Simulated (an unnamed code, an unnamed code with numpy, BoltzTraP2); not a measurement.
# CsKCl2 (invented, alpha-NaFeO2 type): deformation potentials from strained cells, part 2 of 2

Aim: how do the band edges of CsKCl2 (invented, alpha-NaFeO2 type) move and split under small strains? The cell was relaxed beforehand at this level; its volume lies 11.7 % under that of the starting entry.

unnamed code; DFT LDA, scalar-relativistic, plane waves, PAW.

So far. Step 5 (Strained cell: uniform, -0.5 %): The pressure is 0.33 GPa.

### Step 8. Strained cell: along z, +0.5 % (continued)

From the run's Fermi level; bands 1 to 16 are filled. Levels at the listed points:

```csv
k1,k2,k3,band 14 (eV),band 15 (eV),band 16 (eV),band 17 (eV),band 18 (eV),band 19 (eV)
0,0,0,-2.479,-2.479,-2.424,2.424,4.073,4.867
0,0.5,0.5,-2.774,-2.59,-2.521,2.818,5.262,5.28
0.5,0,0.5,-2.774,-2.59,-2.521,2.818,5.262,5.28
0.5,0.5,0,-2.774,-2.59,-2.521,2.818,5.262,5.28
0,0,0,-2.479,-2.479,-2.424,2.424,4.073,4.867
```

### Step 9. Strained cell: along z, -0.5 %

The same strain reversed: the difference of the two runs gives the linear term.

The cell differs from the one that the last finished run ended in (a 7.964 → 7.893 Å, b 7.964 → 7.893 Å, c 7.964 → 7.893 Å, α 32.8 → 33.1°, β 32.8 → 33.1°, γ 32.8 → 33.1°).

Contents of input.yaml:

```yaml
crystal:
  lattice:
    - [2.2470409232, 1.2973296819, 7.4547876329]
    - [-2.2470409232, 1.2973296819, 7.4547876329]
    - [0.0, -2.5946593638, 7.4547876329]
  atoms:
    - { symbol: K, position: [1.0, 0.0, 0.0] }
    - { symbol: Cs, position: [0.5, 0.5, 0.5] }
    - { symbol: Cl, position: [0.2597428725, 0.2597428725, 0.2597428725] }
    - { symbol: Cl, position: [0.7402571275, 0.7402571275, 0.7402571275] }
kpoints:
  mp_grid: { grid: [6, 6, 6] }
hamiltonian:
  xc: lda
scf:
  occupations: { method: gaussian, width: 0.01 }
  n_extra_bands: 7
output:
  forces: true
  stress: true
  eigenvalues: true
  eigenstates:
    kpoints:
      - [0.0, 0.0, 0.0]
      - [0.0, 0.5, 0.5]
      - [0.5, 0.0, 0.5]
      - [0.5, 0.5, 0.0]
      - [0.0, 0.0, 0.0]
  write_potential: true
  volumetric_format: npy
relax:
  adjacent_minimum: "off"
  f_tol: 0.002
  max_steps: 30
```

The run is started by

```sh
$ dft run input.yaml --threads 2 --pin off --max-ram 5120MiB --backend cpu --events-out ev --progress --plain --runs-dir out
```

Numbers of over 12 decimals in the logs are rounded to 6 here.

The program printed:

```text
[...]
Crystal: 4 atoms, lattice volume = 130.391 Å³
Basis set: ecut = 420 eV, 2551 PW (Γ), FFT grids on a1−a2, a2, −a2+a3
Bands: 23, of which v1, the nominal top of the filled ones, is band 16 counted from 1 (15 counted from 0)
Symmetry: 12 space group operations
[...]
k-points: 32 of 216
[...]
--- Relaxed structure (2 steps of the walk, 2 accepted, 0 SCFs on fresh bases) ---
  F+E_penalty+E_count = -9097.16699002 eV   max|allowed force component| = 5.860e-4 eV/Å
  atoms:
    - { symbol: K, position: [1.0, 0.0, 5.551115123125783e-17] }
    - { symbol: Cs, position: [0.5, 0.5, 0.5] }
    - { symbol: Cl, position: [0.259841, 0.259841, 0.259841] }
    - { symbol: Cl, position: [0.740159, 0.740159, 0.740159] }
[key lines of the parts left out:]
SCF converged after 4 iterations
Free energy (F): -9097.166990 eV
Fermi energy:    4.186055 eV
P = ⅓ Tr σ = 0.1131 GPa (1.131 kbar)
```

Elapsed: 4.3 s, on 2 threads of Intel Xeon Platinum 8488C (Sapphire Rapids), shared host; peak memory 0.48 GiB; 8.3 s of CPU time.

From the run's Fermi level; bands 1 to 16 are filled. Levels at the listed points:

| k1 | k2 | k3 | band 14 (eV) | band 15 (eV) | band 16 (eV) | band 17 (eV) | band 18 (eV) | band 19 (eV) |
| --- | --- | --- | --- | --- | --- | --- | --- | --- |
| 0 | 0 | 0 | -2.506 | -2.506 | -2.438 | 2.438 | 4.096 | 4.828 |
| 0 | 0.5 | 0.5 | -2.792 | -2.618 | -2.533 | 2.788 | 5.268 | 5.289 |
| 0.5 | 0 | 0.5 | -2.792 | -2.618 | -2.533 | 2.788 | 5.268 | 5.289 |
| 0.5 | 0.5 | 0 | -2.792 | -2.618 | -2.533 | 2.788 | 5.268 | 5.289 |
| 0 | 0 | 0 | -2.506 | -2.506 | -2.438 | 2.438 | 4.096 | 4.828 |

### Step 10. Deformation potentials

Levels of different cells share no zero. Differences between bands need none; single edges are taken against a deep semicore band.

This step: DFT LDA, scalar-relativistic, plane waves, PAW (unnamed code with numpy post-processing).

Numbers from this step:

| Quantity | Value |
| --- | --- |
| modulus for uniform scaling (Voigt) | 21.3 GPa |
| conduction volume potential | -0.591 eV, from the deepest semicore band |
| valence volume potential | 2.36 eV, from the deepest semicore band |
| longitudinal constants | 32, 32, 30 GPa, along x, y and z of the run's Cartesian frame, ions relaxed |
| bulk modulus | 21.1 GPa |
| volume deformation potential of the gap | -2.95 eV, dE_gap/dlnV |

Central differences at +-0.005; hydro per unit volume strain; mean over a degenerate set; potential at the nuclei: smooth potential under a Gaussian of 0.2 Å, mean over atoms; neither reference gives absolute potentials; axial rows are left out, since a level close to the edge can cross it under strain. Deformation, by row:

```
strain        band  point  kx (Å⁻¹)  ky (Å⁻¹)  kz (Å⁻¹)  dE/d(strain), from the electrostatic potential at the nuclei (eV)  the same from the deepest semicore band (eV)  lowest branch less the mean (eV)  highest branch less the mean (eV)
 hydro  conduction      Γ         0         0         0                                                                  -                                        -0.591                                 -                                  -
 hydro  conduction      F     0.699     0.404     -0.28                                                                  -                                         4.003                                 -                                  -
 hydro     valence      Γ         0         0         0                                                                  -                                          2.36                                 -                                  -
```

One per cent more volume, by uniform scaling, moves the gap of 4.86 eV by -30 meV.

### Step 11. What came out

| Quantity | Value |
| --- | --- |
| modulus for uniform scaling (Voigt) | 21.3 GPa |
| conduction volume potential | -0.591 eV, from the deepest semicore band |
| valence volume potential | 2.36 eV, from the deepest semicore band |
| longitudinal constants | 32, 32, 30 GPa, along x, y and z of the run's Cartesian frame, ions relaxed |
| bulk modulus | 21.1 GPa |
| volume deformation potential of the gap | -2.95 eV, dE_gap/dlnV |

What this shows: The gap changes by -2.95 eV per unit of uniform volume strain; no pressure coefficient is given, since the simple scheme used here fails for monoclinic and triclinic cells, for very soft cells and where levels near the edge can cross. Uniform shrinking of the cell opens the gap. Differences between bands need no reference. Shifts of a single edge depend on the reference, and the one used here is not absolute. Spin–orbit coupling is left out, which can shift and split bands of the heavier elements. The structure was built on a prototype and is not known to exist; its stability against other structures was not tested.

[Launcher and loader lines and one remark on files are left out of these logs.]

[Logs are printed without paths, hosts, clocks, repeated set-up lines and the standing remarks that a program may print on its own settings, such as how far it seeks lower states.]

[Hosts, paths, dates, database ids (printed as entryN), source tags and the programs' standing remarks are cut or masked in the printed files.]
